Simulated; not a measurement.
# Simulated STM of Au(110)-(1x3)-C, hollow site, part 3 of 4

Aim: Tersoff-Hamann images and vacuum spectra of Au(110)-(1x3)-C, hollow site.

Plane-wave DFT, PBE-D3(BJ), built-in PAW (the session's first sound run).

So far, work function, upper face (eV): step 2 (relaxation) 5.15.

## (3) Band densities for the images (continued)

Level of this step: plane-wave DFT, PBE-D3(BJ), built-in PAW; Tersoff-Hamann images.

Band density in the ca plane at fractional y = 0.500, with atoms of Au and C within 0.2 Å of it.

Ten steps, logarithmic in the rise over the least value, from '0' (0.00 Å⁻³) to '9' (0.18 Å⁻³), each cell a mean:
```
11233333222223333233334443321000000000000000
01223333333333332345554333211000000000000000
00122233566543222257775332110000000000000000
00112223577643222357875432100000000000000000
00112233677643222356665421100000000000000000
01122333455543322333333321100000000000000000
11233333223333333222333322100000000000000000
12233332222233333222333322100000000000000000
12233332222233333222333322100000000000000000
01223333333333332223333221100000000000000000
01122233566643222345444321100000000000000000
00112223577643222367765432100000000000000000
00112223677643222257875432100000000000000000
01122333455433322256775332210000000000000000
01233333222223333334544443211000000000000000
11233333221223333223334444321000000000000000
11233333222223333322223443321000000000000000
01223333344433333443334444321000000000000000
01122333566644446765467776421000000000000000
00112334578744568887589997531000000000000000
00112334677644567786579987421000000000000000
01123333456543335664456665321000000000000000
01233333233333333333223443321000000000000000
11233333222223333222233443321000000000000000
```
Columns run along c (16.0 Å, from fractional 0.28 to 0.96 of the cell), rows up along a (12.2 Å). Atoms in or near the plane, at fractional coordinates: Au at (0.43, 0.17), Au at (0.43, 0.50), Au at (0.43, 0.83), Au at (0.54, 0.17), Au at (0.59, 0.47), Au at (0.59, 0.86), C at (0.63, 0.17).

Band density in the ca plane at fractional y = 0.500, with atoms of Au and C within 0.2 Å of it.

Values in Å⁻³, 13 rows by 16 columns, each cell a mean:
```
0.00 0.01 0.01 0.01 0.01 0.01 0.02 0.04 0.02 0.01 0.00 0.00 0.00 0.00 0.00 0.00
0.00 0.01 0.01 0.09 0.04 0.01 0.04 0.19 0.03 0.01 0.00 0.00 0.00 0.00 0.00 0.00
0.00 0.01 0.01 0.11 0.04 0.01 0.04 0.11 0.03 0.00 0.00 0.00 0.00 0.00 0.00 0.00
0.00 0.01 0.01 0.01 0.01 0.01 0.01 0.01 0.01 0.01 0.00 0.00 0.00 0.00 0.00 0.00
0.01 0.02 0.01 0.01 0.01 0.01 0.01 0.01 0.01 0.01 0.00 0.00 0.00 0.00 0.00 0.00
0.00 0.01 0.01 0.05 0.03 0.01 0.02 0.03 0.02 0.00 0.00 0.00 0.00 0.00 0.00 0.00
0.00 0.01 0.01 0.13 0.04 0.01 0.04 0.19 0.04 0.01 0.00 0.00 0.00 0.00 0.00 0.00
0.00 0.01 0.01 0.03 0.02 0.01 0.03 0.12 0.02 0.01 0.00 0.00 0.00 0.00 0.00 0.00
0.01 0.02 0.01 0.01 0.01 0.01 0.01 0.01 0.02 0.02 0.00 0.00 0.00 0.00 0.00 0.00
0.00 0.01 0.01 0.03 0.02 0.01 0.04 0.02 0.04 0.02 0.00 0.00 0.00 0.00 0.00 0.00
0.00 0.01 0.02 0.13 0.05 0.06 0.17 0.06 0.24 0.06 0.00 0.00 0.00 0.00 0.00 0.00
0.00 0.01 0.01 0.07 0.04 0.03 0.08 0.04 0.11 0.03 0.00 0.00 0.00 0.00 0.00 0.00
0.01 0.02 0.01 0.01 0.01 0.01 0.01 0.01 0.02 0.02 0.00 0.00 0.00 0.00 0.00 0.00
```
Columns run along c (16.0 Å, from fractional 0.28 to 0.96 of the cell), rows up along a (12.2 Å). Atoms in or near the plane, at fractional coordinates: Au at (0.43, 0.17), Au at (0.43, 0.50), Au at (0.43, 0.83), Au at (0.54, 0.17), Au at (0.59, 0.47), Au at (0.59, 0.86), C at (0.63, 0.17).

By hand: a state at energy E under a flat barrier decays with κ = 0.512 √(barrier in eV) Å⁻¹. For the window at +0.2 V the mean barrier is 5.17 − (+0.10) = 5.07 eV, so κ = 1.15 Å⁻¹ for states at the zone centre; the fit gives 1.27 Å⁻¹. It is larger, as for states with momentum along the surface, which decay faster.

Over the biases and setpoints the corrugation runs from 0.30 to 1.1 Å.

## (4) Another functional: hamiltonian.xc = "r2scan"

This step: plane-wave DFT, r2SCAN, built-in PAW; Tersoff-Hamann images, but for the change named below.

The geometry is kept and the functional is r2SCAN; other changes against the main runs: but for the change named below files, cutoff 420 → 500 and no dispersion term, which doesn't act on the electrons.

The input, input.yaml:

```yaml
crystal:
  lattice:
    - [12.24, 0.0, 0.0]
    - [0.0, 2.8849956672, 0.0]
    - [0.0, 0.0, 23.2699913345]
  atoms:
    - { symbol: Au, position: [1.7e-09, 0.0, 0.3652773169] }
    - { symbol: Au, position: [0.3333333317, 0.0, 0.3652773169] }
    - { symbol: Au, position: [0.6666666667, 0.0, 0.3652773169] }
    - { symbol: Au, position: [0.1666666667, 0.5, 0.4272669332] }
    - { symbol: Au, position: [0.5000000017, 0.5, 0.4272669332] }
    - { symbol: Au, position: [0.8333333317, 0.5, 0.4272669332] }
    - { symbol: Au, position: [-0.0181987821, 0.0, 0.4976213294] }
    - { symbol: Au, position: [0.3515321154, 0.0, 0.4976213294] }
    - { symbol: Au, position: [0.6666666667, 0.0, 0.4911069025] }
    - { symbol: Au, position: [0.1666666667, 0.5, 0.5423199989] }
    - { symbol: Au, position: [0.4744797761, 0.5, 0.5870326723] }
    - { symbol: Au, position: [0.8588535572, 0.5, 0.5870326723] }
    - { symbol: Au, position: [0.0361014432, 0.0, 0.6387314433] }
    - { symbol: Au, position: [0.2972318901, 0.0, 0.6387314433] }
    - { symbol: Au, position: [0.6666666667, 0.0, 0.6089508321] }
    - { symbol: C, position: [0.1666666667, 0.5, 0.633432725] }
kpoints:
  mp_grid: { grid: [6, 20, 1] }
hamiltonian:
  xc: r2scan
scf:
  occupations: { method: fermi_dirac, width: 0.05 }
  convergence: { dr2_threshold: 1.0e-09 }
  n_extra_bands: 31
efield:
  axis: 3
  dipole_correction: true
  ramp_position: 0.97
  ramp_width: 0.06
output:
  band_densities: [{ e_range: [-0.7, 0] }, { e_range: [0, 0.7] }]
  write_potential: true
  write_density: true
  volumetric_format: npy
```

Command:

```console
$ dft run input.yaml --threads 4 --pin off --max-ram 12288MiB --backend cpu --events-out ev --progress --plain --runs-dir out
```

Numbers of over 12 decimals in the logs are rounded to 6 here.

Log:

```text
[...]
Crystal: 16 atoms, lattice volume = 821.718 Å³
Basis set: ecut = 500 eV, 20907 PW (Γ), exchange–correlation on 360×96×720 points (64 copies of the dense FFT grid, shifted against one another)
Bands: 176, of which v1, the nominal top of the filled ones, is band 145 counted from 1 (144 counted from 0)
Symmetry: 4 space group operations
[...]
k-points: 44 of 120
[...]
SCF iter   1: F=—  HF=-197695.804944 eV  |F-HF|=—  |Δ(HF+E_count)|=         —  Δρ=9.23e-3  dr2=1.49e0  dr2_τ=1.05e-1  ethr=1.77e-3  p=-0.050 e·Å  D=-1.10e-2 V/Å  ΔV_dip=0.26 eV  dr2_dipole=1.65e-1  V_vac-E_F(+/−)=5.24/4.98 eV  ⟨swp⟩=7.1  Hψ=31381  notcnv=0  defer=544
[...]
SCF iter  15: F=-197695.736098 eV  HF=-197695.736098 eV  |F-HF|=4.95e-10  |Δ(HF+E_count)|=  1.16e-10  Δρ=6.84e-8  dr2=4.79e-10  dr2_τ=4.75e-12  ethr=1.00e-12  p=-0.016 e·Å  D=-3.43e-3 V/Å  ΔV_dip=0.08 eV  dr2_dipole=1.24e-10  V_vac-E_F(+/−)=5.22/5.14 eV  ⟨swp⟩=5.0  Hψ=18875  notcnv=0
SCF 1 converged in 15 iterations: F = -197695.736098 eV  dr2 = 4.79e-10
[...]
SCF converged after 15 iterations
an eigenvalue changed by more than its tolerance at an iteration that met the thresholds in force, so the SCF went on 2 times, its first undamped step at iteration 13: the last check found none over its tolerance
Free energy (F): -197695.736098 eV
[...]
Internal energy: -197695.694646 eV  (E = F + TS)
E sigma→0 (E₀):  -197695.715372 eV
Entropy (-TS):   -0.041453 eV (-2.591 meV/atom)
Fermi energy:    2.858773 eV
Dipole field:    D = -0.003425 V/Å  (p = -0.015552 e·Å, saw-weighted, corrected)
Work function:   Φ+ = 5.2192 eV   Φ− = 5.1395 eV
[...]
--- Band table (eV; the first three rows and the last of 44) ---
  k-point 0: bands = [... 141 lower, 1.1261, 1.2397, 1.3819, 1.5903, 1.7233, 1.8706, 2.4379, 2.5656, ... 27 higher]
  k-point 1: bands = [... 141 lower, 1.0653, 1.2091, 1.4680, 1.6781, 1.8913, 1.9615, 2.5357, 2.6889, ... 27 higher]
  k-point 2: bands = [... 141 lower, 1.0286, 1.4231, 1.6931, 1.8891, 2.1981, 2.2355, 2.7860, 2.9907, ... 27 higher]
  k-point 43: bands = [... 141 lower, 3.4421, 3.5121, 3.9469, 4.0199, 4.1358, 4.4999, 4.6255, 4.9672, ... 27 higher]
--- Band densities, each state counted as filled ---
  window                                       electrons  max residual (eV)  cut levels
  e_range: [-0.7, 0]                            3.766667             1.2e-6           0
  e_range: [0, 0.7]                             3.766667             8.6e-5           0
```

It took 12 min on 4 threads of Arm Neoverse V2, shared host; peak memory 10 GiB; 47 min of CPU time.

Numbers from this step:

| Quantity | Value |
| --- | --- |
| energy at zero smearing | -197695.7154 eV |
| work function, upper face | 5.219 eV |
| work function, lower face | 5.139 eV |
| dipole along the normal | -0.01555 e·Å |
| decay constant at -0.7 V | 1.313 Å⁻¹ |
| decay constant at +0.7 V | 1.272 Å⁻¹ |
| step between the vacuum levels | 0.07970 eV |

Tip height over the top atom over a1 and a2. Constant current at the density 1.746e-04 e/Å^3, sample bias -0.7 V.

Values in Å, 12 rows by 16 columns, each cell a mean:
```
2.81 2.79 2.67 2.68 2.80 2.80 2.61 2.24 1.88 1.92 2.05 2.04 1.91 1.92 2.29 2.64
2.80 2.78 2.66 2.68 2.79 2.78 2.60 2.23 1.88 1.91 2.04 2.03 1.90 1.92 2.28 2.63
2.77 2.76 2.66 2.67 2.76 2.75 2.57 2.22 1.88 1.90 2.01 2.00 1.89 1.92 2.26 2.60
2.74 2.73 2.65 2.66 2.74 2.72 2.54 2.20 1.88 1.88 1.99 1.98 1.87 1.92 2.24 2.57
2.71 2.71 2.64 2.65 2.71 2.69 2.52 2.19 1.88 1.87 1.97 1.96 1.86 1.92 2.23 2.55
2.69 2.70 2.64 2.65 2.70 2.68 2.50 2.18 1.88 1.87 1.96 1.95 1.86 1.92 2.22 2.53
2.70 2.70 2.64 2.65 2.70 2.68 2.51 2.18 1.88 1.87 1.96 1.95 1.86 1.92 2.22 2.54
2.72 2.72 2.65 2.65 2.72 2.71 2.53 2.19 1.88 1.88 1.98 1.97 1.87 1.92 2.23 2.56
2.75 2.74 2.65 2.66 2.75 2.74 2.56 2.21 1.88 1.89 2.00 1.99 1.88 1.92 2.25 2.59
2.78 2.77 2.66 2.67 2.78 2.77 2.58 2.22 1.88 1.91 2.03 2.01 1.89 1.92 2.27 2.62
2.81 2.79 2.67 2.68 2.80 2.79 2.61 2.24 1.88 1.92 2.05 2.03 1.90 1.92 2.28 2.64
2.82 2.79 2.67 2.68 2.80 2.80 2.62 2.24 1.88 1.93 2.05 2.04 1.91 1.92 2.29 2.65
```
Columns: a1 from 0 to 0.967; rows upwards: a2 from 0 to 0.958.

Tip height over the top atom over a1 and a2. Constant current at the density 1.235e-04 e/Å^3, sample bias +0.7 V.

Ten even steps from '0' (1.94 Å) to '9' (2.82 Å):
```
999865689998752101233321012578
999865689998752101233321012578
999876789998752001233321002578
999876789998642001223221002468
999877789998642001223221002468
899877789988642001122211002468
898887888987642000122210002467
888888888887642000122210002467
888888888887541000122210001457
888888888887531000122210001357
888888888887531000122210001357
788888888877531000122210001357
888888888887531000122210001357
888888888887531000122210001357
888888888887541000122210001457
888888888887642000122210002467
898887888987642000122210002467
899877789988642001122211002468
999877789998642001223221002468
999876789998642001223221002468
999876789998752001233321002578
999865689998752101233321012578
999865689998752101233321012578
999865689998752101233321012578
```
Columns: a1 from 0 to 0.967; rows upwards: a2 from 0 to 0.958.

The work function comes to 5.22 eV, +0.05 eV from the first level.

## (5) Another functional: hamiltonian.xc = "rpbe"

This step: plane-wave DFT, RPBE, built-in PAW; Tersoff-Hamann images, but for the change named below.

The geometry is kept and the functional is RPBE; other changes against the main runs: but for the change named below files and no dispersion term, which doesn't act on the electrons.

Edit input.yaml of step 4 so:

```diff
@@ -25,3 +25,3 @@
 hamiltonian:
-  xc: r2scan
+  xc: rpbe
 scf:
```

Log:

```text
[...]
Crystal: 16 atoms, lattice volume = 821.718 Å³
Basis set: ecut = 420 eV, 16009 PW (Γ)
Bands: 176, of which v1, the nominal top of the filled ones, is band 145 counted from 1 (144 counted from 0)
Symmetry: 4 space group operations
[...]
k-points: 44 of 120
[...]
SCF iter   1: F=—  HF=-197697.755454 eV  |F-HF|=—  |Δ(HF+E_count)|=         —  Δρ=4.32e-3  dr2=8.28e-1  ethr=1.77e-3  p=-0.050 e·Å  D=-1.10e-2 V/Å  ΔV_dip=0.26 eV  dr2_dipole=1.62e-1  V_vac-E_F(+/−)=4.90/4.65 eV  ⟨swp⟩=7.1  Hψ=31188  notcnv=0  defer=546
[...]
SCF iter  11: F=-197697.746279 eV  HF=-197697.746279 eV  |F-HF|=9.02e-10  |Δ(HF+E_count)|=   1.36e-8  Δρ=1.97e-7  dr2=4.44e-10  ethr=1.00e-12  p=-0.013 e·Å  D=-2.95e-3 V/Å  ΔV_dip=0.07 eV  dr2_dipole=2.61e-11  V_vac-E_F(+/−)=5.00/4.93 eV  ⟨swp⟩=16.9  Hψ=33893  notcnv=0
SCF 1 converged in 11 iterations: F = -197697.746279 eV  dr2 = 4.44e-10
[...]
SCF converged after 11 iterations
Free energy (F): -197697.746279 eV
[...]
Internal energy: -197697.702213 eV  (E = F + TS)
E sigma→0 (E₀):  -197697.724246 eV
Entropy (-TS):   -0.044066 eV (-2.754 meV/atom)
Fermi energy:    3.096143 eV
Dipole field:    D = -0.002948 V/Å  (p = -0.013387 e·Å, saw-weighted, corrected)
Work function:   Φ+ = 5.0027 eV   Φ− = 4.9341 eV
[...]
--- Band table (eV; the first three rows and the last of 44) ---
  k-point 0: bands = [... 141 lower, 1.5263, 1.6295, 1.7135, 1.9072, 2.0105, 2.1415, 2.6967, 2.8023, ... 27 higher]
  k-point 1: bands = [... 141 lower, 1.4654, 1.5832, 1.7944, 1.9932, 2.1808, 2.2323, 2.7924, 2.9252, ... 27 higher]
  k-point 2: bands = [... 141 lower, 1.4128, 1.7587, 2.0051, 2.1958, 2.4656, 2.5142, 3.0353, 3.2219, ... 27 higher]
  k-point 43: bands = [... 141 lower, 3.6634, 3.7138, 4.1162, 4.1339, 4.2535, 4.5924, 4.7543, 5.0894, ... 27 higher]
--- Band densities, each state counted as filled ---
  window                                       electrons  max residual (eV)  cut levels
  e_range: [-0.7, 0]                            3.933333             1.5e-6           0
  e_range: [0, 0.7]                             3.916667             1.3e-4           0
```

Elapsed: 4.5 min, on 4 threads; peak memory 7.3 GiB.

Numbers from this step:

```yaml
energy_at_zero_smearing: -197697.7242 eV
work_function_upper_face: 5.003 eV
work_function_lower_face: 4.934 eV
dipole_along_the_normal: -0.01339 e·Å
decay_constant_at_minus_0p7_v: 1.250 Å⁻¹
decay_constant_at_plus_0p7_v: 1.214 Å⁻¹
step_between_the_vacuum_levels: 0.06859 eV
```

Tip height over the top atom over a1 and a2. Constant current at the density 2.205e-04 e/Å^3, sample bias -0.7 V.

Ten even steps from '_' (1.79 Å) to '@' (2.86 Å):
```
@@@@@@%%######%%@@@@@@%%##++--______..::::::..______--++##%%
@@@@@@%%######%%@@@@@@%%##++--______..::::::..______--++##%%
@@@@@@%%######%%@@@@@@%%##++--______..::::::..______--++##%%
@@@@@@%%######%%@@@@@@%%##++--______..::::::..______--++##%%
@@@@@@%%######%%@@@@@@%%##++::______....::....______::++##%%
@@@@@@%%######%%@@@@@@%%**++::______....::....______::++**%%
%%@@%%%%######%%%%@@%%%%**==::________......________::==**%%
%%%%%%%%######%%%%%%%%##**==::________......________::==**##
%%%%%%%%######%%%%%%%%##**==::________......________::==**##
%%%%%%%%######%%%%%%%%##**==::________......________::==**##
%%%%%%%%######%%%%%%%%##**==::________......________::==**##
%%%%%%%%######%%%%%%%%##**==::________......________::==**##
%%@@%%%%######%%%%@@%%%%**==::________......________::==**%%
@@@@@@%%######%%@@@@@@%%**++::______....::....______::++**%%
@@@@@@%%######%%@@@@@@%%##++::______....::....______::++##%%
@@@@@@%%######%%@@@@@@%%##++--______..::::::..______--++##%%
@@@@@@%%######%%@@@@@@%%##++--______..::::::..______--++##%%
@@@@@@%%######%%@@@@@@%%##++--______..::::::..______--++##%%
@@@@@@%%######%%@@@@@@%%##++--______..::::::..______--++##%%
@@@@@@@@######@@@@@@@@%%##++--______..::::::..______--++##%%
```
Columns: a1 from 0 to 0.967; rows upwards: a2 from 0 to 0.95.

Tip height over the top atom over a1 and a2. Constant current at the density 1.456e-04 e/Å^3, sample bias +0.7 V.

Ten even steps from '0' (1.92 Å) to '9' (2.84 Å):
```
999865689998752101233321012578
999865689998752001233321002578
999866689998752001233321002578
999876789998642001233321002468
898877788988642001223221002468
888877788887642001122211002467
888877788887641000122210001467
888888888887531000122210001357
788888888877531000122210001357
788888888877531000122210001357
788888888877531000122210001357
888888888887531000122210001357
888877788887641000122210001467
888877788887642001122211002467
898877788988642001223221002468
999876789998642001233321002468
999866689998752001233321002578
999865689998752001233321002578
999865689998752101233321012578
999865689998752101233321012578
```
Columns: a1 from 0 to 0.967; rows upwards: a2 from 0 to 0.95.

The work function comes to 5.00 eV, -0.17 eV from the first level.

## (6) Varying the input

This step: plane-wave DFT, PBE-D3(BJ), built-in PAW; Tersoff-Hamann images.

A run with a changed input: it repeats the earlier run that gave the images with kpoints.mp_grid.grid from [6, 20, 1] to [2, 5, 1]; its output block differs too.

Edit input.yaml of step 5 so:

```diff
@@ -23,5 +23,6 @@
 kpoints:
-  mp_grid: { grid: [6, 20, 1] }
+  mp_grid: { grid: [2, 5, 1] }
 hamiltonian:
-  xc: rpbe
+  xc: pbe
+  dispersion: d3bj
 scf:
```

Log:

```text
[...]
Crystal: 16 atoms, lattice volume = 821.718 Å³
Basis set: ecut = 420 eV, 16009 PW (Γ)
Bands: 176, of which v1, the nominal top of the filled ones, is band 145 counted from 1 (144 counted from 0)
Symmetry: 4 space group operations
[...]
k-points: 6 of 10
[...]
SCF iter   1: F=—  HF=-197490.083697 eV  |F-HF|=—  |Δ(HF+E_count)|=         —  Δρ=4.89e-3  dr2=1.47e0  ethr=1.77e-3  p=-0.050 e·Å  D=-1.10e-2 V/Å  ΔV_dip=0.26 eV  dr2_dipole=2.12e-1  V_vac-E_F(+/−)=5.21/4.96 eV  ⟨swp⟩=7.2  Hψ=4286  notcnv=0  defer=65
[...]
SCF iter  12: F=-197490.026483 eV  HF=-197490.026483 eV  |F-HF|=1.51e-9  |Δ(HF+E_count)|=   1.46e-8  Δρ=2.26e-7  dr2=5.44e-10  ethr=1.00e-12  p=-0.010 e·Å  D=-2.15e-3 V/Å  ΔV_dip=0.05 eV  dr2_dipole=1.52e-13  V_vac-E_F(+/−)=5.34/5.29 eV  ⟨swp⟩=15.2  Hψ=4595  notcnv=0
SCF 1 converged in 12 iterations: F = -197490.026483 eV  dr2 = 5.44e-10
[...]
SCF converged after 12 iterations
Free energy (F): -197490.026483 eV
[...]
Internal energy: -197489.976489 eV  (E = F + TS)
E sigma→0 (E₀):  -197490.001486 eV
Entropy (-TS):   -0.049994 eV (-3.125 meV/atom)
Fermi energy:    2.738024 eV
Dipole field:    D = -0.002148 V/Å  (p = -0.009753 e·Å, saw-weighted, corrected)
Work function:   Φ+ = 5.3448 eV   Φ− = 5.2949 eV
[...]
--- Band table (eV; the first three rows and the last of 6) ---
  k-point 0: bands = [... 141 lower, 1.4617, 1.5998, 1.6029, 1.8007, 1.8597, 1.9697, 2.5748, 2.6898, ... 27 higher]
  k-point 1: bands = [... 141 lower, 1.7433, 2.2974, 2.4485, 2.6517, 2.9672, 3.2151, 3.6031, 3.8848, ... 27 higher]
  k-point 2: bands = [... 141 lower, 2.4156, 3.0229, 3.7216, 3.9798, 4.6514, 4.8939, 5.1176, 5.3662, ... 27 higher]
  k-point 5: bands = [... 141 lower, 2.7022, 3.0027, 3.3142, 3.6190, 4.2969, 4.4427, 5.1610, 5.5604, ... 27 higher]
--- Band densities, each state counted as filled ---
  window                                       electrons  max residual (eV)  cut levels
  e_range: [-0.7, 0]                            5.600000             2.1e-6           0
  e_range: [0, 0.7]                             2.600000             9.0e-5           0
```

Elapsed: 33 s, on 4 threads; peak memory 3 GiB.

| quantity | this run | earlier run | difference |
| --- | --- | --- | --- |
| work function, upper face (eV) | 5.345 | 5.171 | 0.17 |
| work function, lower face (eV) | 5.295 | 5.111 | 0.18 |
| dipole along the normal (e·Å) | -0.009753 | -0.01172 | 0.0020 |
| decay constant at -0.7 V (Å⁻¹) | 1.295 | 1.275 | 0.020 |
| corrugation at -0.7 V, setpoint from 2.5 Å (Å) | 1.069 | 1.056 | 0.013 |
| decay constant at +0.7 V (Å⁻¹) | 1.240 | 1.243 | -0.0021 |
| corrugation at +0.7 V, setpoint from 2.5 Å (Å) | 1.102 | 0.9146 | 0.19 |

What moves beyond 0.01 in its unit (for the dipole 0.5 % and 5e-5 e·Å, for corrugations under 0.1 Å a tenth of their size): dipole along the normal (+0.00197 e·Å), corrugation at +0.7 V, setpoint from 2.5 Å (+0.187 Å), work function, lower face (+0.184 eV), work function, upper face (+0.174 eV) and decay constant at -0.7 V (+0.0198 Å⁻¹), among others.

The change shows in the results, which are not taken further.

(Continued in part 4 of 4.)

[Logs are printed without paths, hosts, clocks, repeated set-up lines and the standing remarks that a program may print on its own settings, such as how far it seeks lower states.]

[Hosts, paths, dates, database ids (printed as entryN), source tags and the programs' standing remarks are cut or masked in the printed files.]
